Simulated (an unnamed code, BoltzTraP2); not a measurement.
# Band extrema and thermoelectric coefficients of KRbF2 (invented, alpha-NaFeO2 type)

How do electrons and holes move in KRbF2 (invented, alpha-NaFeO2 type)? Find the band edges, their curvature and the transport coefficients against doping.

Calculated with the unnamed code; DFT PBE, scalar-relativistic, plane waves, PAW.

### Step 1. Starting point

It takes space group R-3m (No. 166, trigonal). Conventional cell: a = 3.932 Å, b = 3.932 Å, c = 19.260 Å, α = 90.00°, β = 90.00°, γ = 120.00°. K has 6 F at 2.78 Å nearest. Nearest to Rb lie 6 F at 2.78 Å. Nearest to F lie 3 K at 2.78 Å and 3 Rb at 2.78 Å. Farther neighbours and most contacts between anions are not listed.

### Step 2. A first look on a coarse mesh

A coarse mesh with broad smearing shows cheaply whether there is a gap and how far the cell is from rest. The later settings follow from it.

Contents of input.yaml:

```yaml
crystal:
  lattice:
    - [1.965757, 1.13493, 6.420135]
    - [-1.965757, 1.13493, 6.420135]
    - [0.0, -2.26986, 6.420135]
  atoms:
    - { symbol: K, position: [1.0, 0.0, 0.0] }
    - { symbol: Rb, position: [0.5, 0.5, 0.5] }
    - { symbol: F, position: [0.25, 0.25, 0.25] }
    - { symbol: F, position: [0.75, 0.75, 0.75] }
kpoints:
  mp_grid: { grid: [6, 6, 6] }
hamiltonian:
  xc: pbe
scf:
  occupations: { method: gaussian, width: 0.1 }
output:
  forces: true
  stress: true
  eigenvalues: true
```

Run with:

```
> dft run input.yaml --threads 2 --pin off --max-ram 5120MiB --backend cpu --events-out ev --progress --plain --runs-dir out
```

Numbers of over 12 decimals in the logs are rounded to 6 here.

The log of the run:

```text
basis.fft_grid_basis auto: the FFT boxes are laid along the combinations [[1, 0, -1], [0, 1, -1], [0, 0, 1]] of the cell's own vectors, 3.932, 3.932 and 6.810 Å long. The dense box has 27×27×48 points. Along the cell's own vectors, as sized, it would have 48×48×48, 3.16 times as many. Of the 12 symmetry operations that the crystal satisfies within crystal.symmetry.tolerance (time reversal apart; of a slab, those that [...]
Engine: dft, x86_64-unknown-linux-gnu
Pseudopotentials: kind: paw
Pseudopotential: K, paw, valence charge 9, recommended cutoff 420 eV (normal), K.paw
Pseudopotential: Rb, paw, valence charge 9, recommended cutoff 420 eV (normal), Rb.paw
Pseudopotential: F, paw, valence charge 7, recommended cutoff 420 eV (normal), F.paw
Functional definition: PBE
  parameter kappa = 0.804
  parameter beta = 0.066725
  exchange = pbe_x(kappa = kappa, mu = beta*pi^2/3)
  correlation = pbe_c(beta = beta)
Crystal: 4 atoms, lattice volume = 85.940 Å³
Basis set: ecut = 420 eV, 1701 PW (Γ), FFT grids on a1−a3, a2−a3, a3, exchange–correlation on 54×54×96 points (8 copies of the dense FFT grid, shifted against one another)
Bands: 20, of which v1, the nominal top of the filled ones, is band 16 counted from 1 (15 counted from 0)
Symmetry: 12 space group operations
Space group: R-3m (ITA 166), of the structure as read, at distance tolerance 4.4e-5 Å
k-points: 32 of 216
Non-local potential: K, projectors of the file, l = 0: 3, l = 1: 2, l = 2: 2
Non-local potential: Rb, projectors of the file, l = 0: 3, l = 1: 2, l = 2: 2
Non-local potential: F, projectors of the file, l = 0: 2, l = 1: 2, l = 2: 1
PAW form: soft (Blöchl's): semilocal exchange-correlation on the pseudo side does not see the compensation charge
PAW one-centre angular grid: K, 110 points (default); XC on 64 Gauss nodes
PAW one-centre angular grid: Rb, 110 points (default); XC on 64 Gauss nodes
PAW one-centre angular grid: F, 110 points (default); XC on 64 Gauss nodes
Initial density: superposition of atomic densities (neutral atoms: chi_scale 0, normalization atom), corrected by the library's trained network
Initial wavefunctions: pseudopotential atomic-orbital guess
Functional: x = pbe(κ = 0.804, μ = 0.219515), c = pbe(β = 0.066725)
SCF iter   1: F=—  HF=-6426.995878 eV  |F-HF|=—  |Δ(HF+E_count)|=         —  Δρ=3.70e-4  dr2=7.58e-5  ethr=1.77e-3  ⟨swp⟩=6.9  Hψ=3417  notcnv=0
preconditioner: auto → Resta (q_TF=auto, 2.314 Å⁻¹)  ε∞=2.8  [insulator: Δε(μ)=5.797 eV  Ē_g=16.402 eV  σ=0.100 eV  W_gap=1.00  n_scr=22 (ndim 8)  ℏωp=21.9 eV  f_vac=0.126  D(μ)=0.00/eV (n_scr^D=0)  ε∞_Penn≈2.8]
SCF iter   2: F=—  HF=-6426.995256 eV  |F-HF|=—  |Δ(HF+E_count)|=   6.22e-4  Δρ=2.21e-4  dr2=4.46e-5  ethr=2.37e-7  ⟨swp⟩=3.0  Hψ=1842  notcnv=0
SCF iter   3: F=—  HF=-6426.995321 eV  |F-HF|=—  |Δ(HF+E_count)|=   6.50e-5  Δρ=1.15e-4  dr2=1.17e-5  ethr=1.39e-7  ⟨swp⟩=2.7  Hψ=1041  notcnv=0
SCF iter   4: F=—  HF=-6426.995342 eV  |F-HF|=—  |Δ(HF+E_count)|=   2.13e-5  Δρ=9.20e-5  dr2=4.31e-6  ethr=3.66e-8  ⟨swp⟩=2.0  Hψ=1120  notcnv=0
SCF iter   5: F=—  HF=-6426.995341 eV  |F-HF|=—  |Δ(HF+E_count)|=   1.29e-6  Δρ=2.75e-5  dr2=4.57e-7  ethr=1.35e-8  ⟨swp⟩=2.0  Hψ=1088  notcnv=0
SCF iter   6: F=-6426.995341 eV  HF=-6426.995341 eV  |F-HF|=3.51e-9  |Δ(HF+E_count)|=   2.83e-7  Δρ=2.29e-6  dr2=4.99e-9  ethr=3.13e-10  ⟨swp⟩=4.4  Hψ=3192  notcnv=0
SCF 1 converged in 6 iterations: F = -6426.995341 eV  dr2 = 4.99e-9
  greatest PAW one-centre occupation: 0.987 electrons in one spin orbital (limit 2), on the K atom at site 0 (counted from 0), in its partial waves of l = 0
SCF converged after 6 iterations
Free energy (F): -6426.995341 eV
Harris-Foulkes:  -6426.995341 eV  (|F-HF|=3.51e-9)
Internal energy: -6426.995341 eV  (E = F + TS)
E sigma→0 (E₀):  -6426.995341 eV
Fermi energy:    4.390045 eV
--- Per-component energies (eV) ---
  E_band       = -230.013406
  E_kinetic    = 862.473422
  E_local      = -2270.436759  (includes V_loc(G=0)·N_el)
  E_nonlocal   = 332.471978
  E_hartree    = 776.494483
  E_xc         = -428.408556
  E_vxc        = -510.242535  (∫ρ·V_xc dr)
  E_paw        = -3800.346947  (= ΣΔE_a)
  E_vpaw       = -197.272644  (= ΣTr[D̂ρ^β])
  E_aug_tail   = 0.004099  (compensation charges beyond the density's cutoff)
  E_ewald      = -1899.247062
  E_smearing   = -0.000000  (= −TS)
  E_closure    = 0.000000  (closes the sum)
  Σ components = -6426.995341   (vs F -6426.995341, Δ=0.00e0)
--- Forces (eV/Å), atoms counted from 1 ---
  atom   1  K      0.00000000    -0.00000000    -0.00000000
  atom   2  Rb     0.00000000     0.00000000     0.00000000
  atom   3  F      0.00000000     0.00000000     0.34389826
  atom   4  F      0.00000000    -0.00000000    -0.34389826
  max |Σ_I F_I| component: 1.11e-16 eV/Å
--- Stress (GPa, compression-positive) ---
        0.581362       0.000000       0.000000
        0.000000       0.581362      -0.000000
        0.000000      -0.000000       0.557830
  P = ⅓ Tr σ = 0.5735 GPa (5.735 kbar)
--- Band table (eV; the first three rows and the last of 32) ---
  k-point 0: bands = [... 12 lower, 1.1526, 1.4827, 1.4867, 1.4867, 7.2871, 9.9770, 11.7360, 11.7363]
  k-point 1: bands = [... 12 lower, 1.2281, 1.2915, 1.4448, 1.4600, 7.9387, 10.2292, 11.1593, 11.4544]
  k-point 2: bands = [... 12 lower, 1.2322, 1.3555, 1.4158, 1.4415, 9.3490, 10.2041, 10.6281, 11.3950]
  k-point 31: bands = [... 12 lower, 1.2806, 1.2806, 1.3523, 1.3523, 8.7091, 8.8115, 10.9952, 11.2629]
```

Wall time 1.6 s (2 threads of Intel Xeon Platinum 8259CL at 2.50GHz (Skylake/Cascade Lake), shared host); peak memory 0.42 GiB.

The column dr2 measures how far the density is from self-consistency, as an energy; F and HF (Harris–Foulkes) agree once it is small.

Numbers from this step:

```
free energy                         : -6426.9953 eV
pressure                            : 0.5735 GPa
energy per atom                     : -1606.7488 eV
volume per atom                     : 21.48 Å³
VBM k                               : 0, -0.5, -0.5
CBM k                               : 0, 0, 0
gap on the ground-state mesh        : 5.796 eV
direct gap on the ground-state mesh : 5.800 eV
```

Force by atom:

```
atom  x (eV/Å)  y (eV/Å)  z (eV/Å)   size
  K1     0.000     0.000     0.000  0.000
 Rb2     0.000     0.000     0.000  0.000
  F3     0.000     0.000     0.344  0.344
  F4     0.000     0.000    -0.344  0.344
```

The cell starts near rest (0.6 GPa), and the mesh shows a gap of 5.80 eV.

### Step 3. Relaxing the structure

Gaps and masses hang on the geometry, which is therefore relaxed at this level first.

input.yaml, the sections that differ from step 2:

```yaml
kpoints:
  mp_grid: { grid: [9, 9, 9] }
scf:
  occupations: { method: gaussian, width: 0.02 }
output:
  forces: true
  stress: true
  eigenvalues: true
  write_density: true
  write_potential: true
  elf: true
  volumetric_format: npy
relax:
  adjacent_minimum: "off"
  f_tol: 0.005
  max_steps: 80
  cell: { stress_tol: 0.05 }
# crystal, hamiltonian: as in step 2
```

The log of the run:

```text
[...]
Crystal: 4 atoms, lattice volume = 85.940 Å³
Basis set: ecut = 420 eV, 1701 PW (Γ), FFT grids on a1−a2, a2, −a2+a3, exchange–correlation on 54×96×54 points (8 copies of the dense FFT grid, shifted against one another)
Bands: 20, of which v1, the nominal top of the filled ones, is band 16 counted from 1 (15 counted from 0)
Symmetry: 12 space group operations
[...]
k-points: 85 of 729
[...]
SCF iter   1: F=—  HF=-6426.995660 eV  |F-HF|=—  |Δ(HF+E_count)|=         —  Δρ=3.62e-4  dr2=7.05e-5  ethr=1.77e-3  ⟨swp⟩=7.5  Hψ=9575  notcnv=0
[...]
SCF iter   6: F=-6426.995172 eV  HF=-6426.995172 eV  |F-HF|=4.01e-9  |Δ(HF+E_count)|=   3.14e-7  Δρ=2.28e-6  dr2=5.67e-9  ethr=3.13e-10  ⟨swp⟩=7.2  Hψ=12223  notcnv=0
SCF 1 converged in 6 iterations: F = -6426.995172 eV  dr2 = 5.67e-9
[...]
relax step   1: F+E_penalty+E_count = -6426.99517163 eV  Δ(F+E_penalty+E_count) = +0.000e0 eV  max|allowed force component| = 3.439e-1 eV/Å  Δτ_max = 0.0000 Å  P = +0.573 GPa  Ω = 85.940 Å³  (6 SCF iters, dr2 threshold 1.00e-7 eV, accepted)
Crystal: 4 atoms, lattice volume = 87.749 Å³
Basis set: ecut = 420 eV, 1731 PW (Γ), FFT grids on a1−a2, a2, −a2+a3, exchange–correlation on 54×96×54 points (8 copies of the dense FFT grid, shifted against one another)
[...]
iter 1 solved again at ethr=1.13e-3 eV; its pass at ethr=3.10e-3 eV (dr2=3.61e-1 eV) is discarded
[...]
SCF iter   7: F=-6426.971210 eV  HF=-6426.971210 eV  |F-HF|=1.87e-8  |Δ(HF+E_count)|=   2.62e-7  Δρ=4.80e-6  dr2=1.55e-8  ethr=1.25e-9  ⟨swp⟩=11.0  Hψ=13892  notcnv=0
SCF 2 converged in 7 iterations: F = -6426.971210 eV  dr2 = 1.55e-8
relax step   2: F+E_penalty+E_count = -6426.97121021 eV  Δ(F+E_penalty+E_count) = +2.396e-2 eV  max|allowed force component| = 4.366e-1 eV/Å  Δτ_max = 0.1961 Å  P = -0.336 GPa  Ω = 87.749 Å³  energy of the carried Pulay correction = -3.057e-3 eV  (7 SCF iters, dr2 threshold 4.00e-7 eV, rejected (line search))
Crystal: 4 atoms, lattice volume = 87.051 Å³
[...]
SCF iter   9: F=-6427.023164 eV  HF=-6427.023164 eV  |F-HF|=2.36e-11  |Δ(HF+E_count)|=  3.60e-10  Δρ=7.57e-8  dr2=6.97e-12  ethr=1.00e-12  ⟨swp⟩=6.0  Hψ=8332  notcnv=0
SCF 3 converged in 9 iterations: F = -6427.023164 eV  dr2 = 6.97e-12
relax step   3: F+E_penalty+E_count = -6427.02316368 eV  Δ(F+E_penalty+E_count) = -2.799e-2 eV  max|allowed force component| = 1.170e-2 eV/Å  Δτ_max = 0.0864 Å  P = -0.065 GPa  Ω = 87.051 Å³  energy of the carried Pulay correction = -1.885e-3 eV  (9 SCF iters, accepted)
[...]
relax step   4: F+E_penalty+E_count = -6427.02356744 eV  Δ(F+E_penalty+E_count) = -4.038e-4 eV  max|allowed force component| = 7.132e-4 eV/Å  Δτ_max = 0.0028 Å  P = -0.021 GPa  Ω = 86.939 Å³  energy of the carried Pulay correction = -1.696e-3 eV  (5 SCF iters, dr2 threshold 3.55e-8 eV, accepted)
[...]
relax step   5: F+E_penalty+E_count = -6427.02542587 eV  Δ(F+E_penalty+E_count) = -1.858e-3 eV  max|allowed force component| = 7.702e-4 eV/Å  Δτ_max = 0.0000 Å  P = +0.023 GPa  Ω = 86.939 Å³  stress off target by 6.30e-2 GPa  SCF on the basis re-selected at this cell (its energy is not comparable with the rows above)  (5 SCF iters)
[...]
relax step   6: F+E_penalty+E_count = -6427.02539898 eV  Δ(F+E_penalty+E_count) = +2.689e-5 eV  max|allowed force component| = 3.275e-5 eV/Å  Δτ_max = 0.0003 Å  P = +0.013 GPa  Ω = 86.970 Å³  energy of the carried Pulay correction = -5.295e-5 eV  (4 SCF iters, dr2 threshold 9.93e-9 eV, accepted)
[...]
SCF iter   1: F=—  HF=-6427.025424 eV  |F-HF|=—  |Δ(HF+E_count)|=         —  Δρ=9.26e-6  dr2=1.58e-8  ethr=4.03e-7  ⟨swp⟩=3.8  Hψ=14776  notcnv=0
eigensolver tolerance schedule: the retry pair's looser diagonalisation over-reported the residual by 8159.07 of it (diagonalisation noise at an unbounded share of the residual, at the tolerance the schedule requests for it); recorded, not acted on — ethr = c·dr2/N_el stays at c = 1.0e-1
[...]
SCF iter   2: F=—  HF=-6427.025442 eV  |F-HF|=—  |Δ(HF+E_count)|=   1.82e-5  Δρ=4.60e-6  dr2=4.12e-9  ethr=4.94e-11  ⟨swp⟩=3.2  Hψ=3815  notcnv=0
[...]
SCF iter   5: F=-6427.025442 eV  HF=-6427.025442 eV  |F-HF|=1.27e-11  |Δ(HF+E_count)|=  2.55e-11  Δρ=1.93e-7  dr2=2.07e-11  ethr=1.00e-12  ⟨swp⟩=6.6  Hψ=8353  notcnv=0
SCF 7 converged in 5 iterations: F = -6427.025442 eV  dr2 = 2.07e-11
relax step   7: F+E_penalty+E_count = -6427.02544237 eV  Δ(F+E_penalty+E_count) = -4.339e-5 eV  max|allowed force component| = 9.027e-5 eV/Å  Δτ_max = 0.0000 Å  P = +0.014 GPa  Ω = 86.970 Å³  stress off target by 2.37e-2 GPa  SCF on the basis re-selected at this cell (its energy is not comparable with the rows above)  (5 SCF iters)
[...]
SCF converged after 5 iterations
Free energy (F): -6427.025442 eV
[...]
Internal energy: -6427.025442 eV  (E = F + TS)
E sigma→0 (E₀):  -6427.025442 eV
Fermi energy:    4.288620 eV
[...]
--- Forces (eV/Å), atoms counted from 1 ---
  atom   1  K      0.00000000     0.00000000    -0.00000000
  atom   2  Rb     0.00000000    -0.00000000    -0.00000000
  atom   3  F      0.00000000    -0.00000000    -0.00009027
  atom   4  F      0.00000000     0.00000000     0.00009027
  max |Σ_I F_I| component: 3.61e-20 eV/Å
--- Stress (GPa, compression-positive) ---
        0.009025       0.000000      -0.000000
        0.000000       0.009025      -0.000000
       -0.000000      -0.000000       0.023683
  P = ⅓ Tr σ = 0.0139 GPa (0.139 kbar)
--- Band table (eV; the first three rows and the last of 85) ---
  k-point 0: bands = [... 12 lower, 1.1009, 1.4158, 1.4158, 1.4275, 7.1497, 9.7577, 11.6059, 11.6059]
  k-point 1: bands = [... 12 lower, 1.1474, 1.3006, 1.4016, 1.4052, 7.4583, 9.8860, 11.2098, 11.5814]
  k-point 2: bands = [... 12 lower, 1.1474, 1.2680, 1.3513, 1.3668, 8.2441, 10.1038, 10.7576, 11.2711]
  k-point 84: bands = [... 12 lower, 1.1908, 1.2878, 1.3210, 1.3427, 8.5682, 9.0105, 10.6067, 10.8973]
--- Relaxed structure (5 steps of the walk, 4 accepted, 2 SCFs on fresh bases) ---
  F+E_penalty+E_count = -6427.02544237 eV   max|allowed force component| = 9.027e-5 eV/Å   (the final SCF, on the basis selected at the relaxed cell)
  cell:  # Å, volume = 86.9704 Å³
    - [1.972349, 1.138736, 6.453767]
    - [-1.972349, 1.138736, 6.453767]
    - [0, -2.277472, 6.453767]
  atoms:
    - { symbol: K, position: [1.0, -5.551115123125783e-17, 0.0] }
    - { symbol: Rb, position: [0.500000, 0.500000, 0.500000] }
    - { symbol: F, position: [0.254326, 0.254326, 0.254326] }
    - { symbol: F, position: [0.745674, 0.745674, 0.745674] }
```

Elapsed: 26 s, on 2 threads; peak memory 0.52 GiB; 51 s of CPU time.

Relaxation path:

```
step  energy less that of the first step (eV)  largest force component (eV/Å)  pressure (GPa)  volume (Å³)
   1                                   0.0000                          0.3439            0.57        85.94
   2                                   0.0240                          0.4366           -0.34        87.75
   3                                  -0.0280                          0.0117           -0.06        87.05
   4                                  -0.0284                          0.0007           -0.02        86.94
  5*                                  -0.0303                          0.0008            0.02        86.94
   6                                  -0.0302                          0.0000            0.01        86.97
  7*                                  -0.0303                          0.0001            0.01        86.97
```

Relaxation steps marked * repeat the geometry before them on a plane-wave basis chosen anew for their cell, so energy and pressure can jump there. Relaxation step 2 was tried and not accepted.

The run keeps the 12 symmetry operations that it works with, so distortions that break them were not tested.

```
conventional cell, symmetrised  before   after  change
                         a (Å)   3.932   3.945  +0.3 %
                         b (Å)   3.932   3.945  +0.3 %
                         c (Å)  19.260  19.361  +0.5 %
              volume (Å³/atom)   21.48   21.74  +1.2 %
```

The atoms that moved most (Å, as changes of fractional coordinates times the final cell):

```
atom     dx     dy      dz  length
  F4  0.000  0.000  -0.084   0.084
  F3  0.000  0.000   0.084   0.084
```

The relaxed structure:

```cif
data_structure
_symmetry_space_group_name_H-M 'P 1'
_symmetry_Int_Tables_number 1
_cell_length_a 6.8438
_cell_length_b 6.8438
_cell_length_c 6.8438
_cell_angle_alpha 33.500
_cell_angle_beta 33.500
_cell_angle_gamma 33.500
_cell_volume 86.97
loop_
_atom_site_label
_atom_site_type_symbol
_atom_site_fract_x
_atom_site_fract_y
_atom_site_fract_z
_atom_site_occupancy
K1 K 0.00000 0.00000 0.00000 1
Rb2 Rb 0.50000 0.50000 0.50000 1
F3 F 0.25433 0.25433 0.25433 1
F4 F 0.74567 0.74567 0.74567 1
```

Numbers from this step:

```yaml
free_energy: -6427.0254 eV
pressure: 0.01391 GPa
energy_per_atom: -1606.7564 eV
volume_per_atom: 21.74 Å³
vbm_k: 0, 0, 0
gap_on_the_ground_state_mesh: 5.722 eV
direct_gap_on_the_ground_state_mesh: 5.722 eV
```

Electrostatic potential energy in the ac plane of the conventional cell at fractional y = 0.000, with atoms of K and Rb and F within 0.2 Å of it. With pseudopotentials it is smooth inside the atoms' cores, unlike the true potential.

Ten even steps from '0' (-40 eV) to '9' (9 eV), each cell a mean:
```
12579999998642
88999999999998
99999999999999
99999888889999
99999888899999
24799999999963
24899999999963
99999988999999
99999999999999
99999999999999
77899999999887
00268999998410
01378999998521
88999999999988
99999999999999
99999998999999
99999998999999
12799999999951
56899999999975
99999888889999
99999988899999
99999999999999
78899999999988
01378999998620
```
Columns run along a (3.9 Å; values clipped at the 3rd and 97th percentile), rows up along c (19.4 Å), edges of the conventional cell, whose origin can differ from the input's. Atoms in or near the plane, at fractional coordinates: K at (0.00, 0.00), Rb at (0.00, 0.50), F at (0.00, 0.25), F at (0.00, 0.75).

ELF in the ac plane of the conventional cell at fractional y = 0.000, with atoms of K and Rb and F within 0.2 Å of it. It is the smooth field of the valence electrons, not physical close to the nuclei.

Ten even steps from '0' (0.00) to '9' (0.84), each cell a mean:
```
99962000003799
33100233210023
00000011100000
00002455531000
43101466531123
88852000013688
88852000003788
43200234310124
00000111100000
00000122210000
76520122111357
57995100037996
78984100026998
54310133210235
00000111110000
00000122210000
65310133210245
89862000014798
88741011002578
21002577641012
00002344321000
00000111110000
55310133210245
89973000015899
```
Columns run along a (3.9 Å), rows up along c (19.4 Å), edges of the conventional cell, whose origin can differ from the input's. Atoms in or near the plane, at fractional coordinates: K at (0.00, 0.00), Rb at (0.00, 0.50), F at (0.00, 0.25), F at (0.00, 0.75).

Valence density in the ac plane of the conventional cell at fractional y = 0.000, with atoms of K and Rb and F within 0.2 Å of it. It is the smooth field of the valence electrons, not physical close to the nuclei.

Ten steps, logarithmic in the rise over the least value, from '_' (0.01 × 1e0 e/Å³) to '@' (8.64 × 1e0 e/Å³), each cell a mean:
```
####++--..________..::==**##
::....____..........__....::
__________..........________
________..::::::::....______
::..........::::::........::
@@%%++--..__________::==**%%
@@%%++--..__________::==**%%
::....__......::....__....::
__________..........________
__________..........________
==--::................::----
******==::..______..--++****
****++==::..______..--++****
::::....................::::
__________..........________
__________..::::....________
----::..................::--
@@%%**--..__________::==##@@
%%##==::..________....--++##
....____..::::::::....__....
________....::::::..________
__________..........________
----::..__..............::--
%%##**==..________..::++####
```
Columns run along a (3.9 Å), rows up along c (19.4 Å), edges of the conventional cell, whose origin can differ from the input's. Atoms in or near the plane, at fractional coordinates: K at (0.00, 0.00), Rb at (0.00, 0.50), F at (0.00, 0.25), F at (0.00, 0.75).

(Part 1 of 4 ends here.)

[Launcher and loader lines and one remark on files are left out of these logs.]

[Logs are printed without paths, hosts, clocks, repeated set-up lines and the standing remarks that a program may print on its own settings, such as how far it seeks lower states.]

[Hosts, paths, dates, database ids (printed as entryN), source tags and the programs' standing remarks are cut or masked in the printed files.]
